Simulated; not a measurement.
Computed results, one entry a study.

### 1T-TaSTe monolayer in a perpendicular field

The cell holds 3 atoms: 1 Te, 1 Ta and 1 S. Its edges and angles: a = 3.497 Å, b = 3.497 Å, c = 21.358 Å, α = 90.0°, β = 90.0°, γ = 120.0°. Vacuum lies along c.

```yaml
method: plane-wave DFT, PBE-D3(BJ), built-in PAW (and 1 further level or step)
program: unnamed code
settings_of_one_run: cutoff 420 eV, 12×12×1 k-mesh, smearing width 0.02585 eV, 1 layers, stack 1T-TaSTe monolayer
cost: 4 runs, 2.8 min in all on 2 threads of Arm Neoverse V2, shared host (the runs of this entry)
notes: The program’s warnings: xc potential rough in thin density. There is no gap over 0.03 eV, with or without the field. The first relaxation ran with spin and lost its moment, and the later runs have none; other magnetic states were not tried. Spin-orbit coupling is left out, which matters for the bands of elements this heavy.
gap_without_field: none
work_function_upper_face: 4.91 eV
step_between_the_vacuum_levels: 0.838 eV
equivalent_conductor_thickness_atoms_held: 5.66 Å
```

The induced dipole equals that of a perfect conductor 5.66 Å thick, while the outer atoms lie 3.36 Å apart. The two faces differ: the vacuum level above lies 0.84 eV higher than the one below.

## 1T-TaO2 monolayer in a perpendicular field

The cell holds 3 atoms: 2 O and 1 Ta. Its edges and angles: a = 3.033 Å, b = 3.033 Å, c = 20.247 Å, α = 90.0°, β = 90.0°, γ = 120.0°. Vacuum lies along c.

```xyz
3
Lattice="3.0325 0.0000 0.0000 -1.5163 2.6262 0.0000 0.0000 0.0000 20.2473" Properties=species:S:1:pos:R:3
O     1.5163    0.8754    9.0000
Ta    0.0000    0.0000   10.1236
O     0.0000    1.7508   11.2473
```

```yaml
method: plane-wave DFT, PBE-D3(BJ), built-in PAW (and 1 further level or step)
program: unnamed code
settings_of_one_run: cutoff 420 eV, 18×18×1 k-mesh, smearing width 0.02585 eV, 1 layers, stack 1T-TaO2 monolayer
cost: 4 runs, 87 s in all on 2 threads of Arm Neoverse V2, shared host (the runs of this entry)
notes: The program’s warnings: xc potential rough in thin density. The first relaxation ran with spin and lost its moment, and the later runs have none; other magnetic states were not tried. Spin-orbit coupling is left out, which matters for the bands of elements this heavy.
gap_without_field: none
work_function_upper_face: 5.08 eV
equivalent_conductor_thickness_atoms_held: 3.21 Å
```

The induced dipole equals that of a perfect conductor 3.21 Å thick, while the outer atoms lie 2.25 Å apart. There is no gap over 0.03 eV, with or without the field.

[Logs are printed without paths, hosts, clocks, repeated set-up lines and the standing remarks that a program may print on its own settings, such as how far it seeks lower states.]

[Hosts, paths, dates, database ids (printed as entryN), source tags and the programs' standing remarks are cut or masked in the printed files.]

[Maps of the electrostatic potential energy from the program leave out the sawtooth potential of an applied field or a dipole correction, so their vacuum need not be flat; planar profiles and work functions include it.]
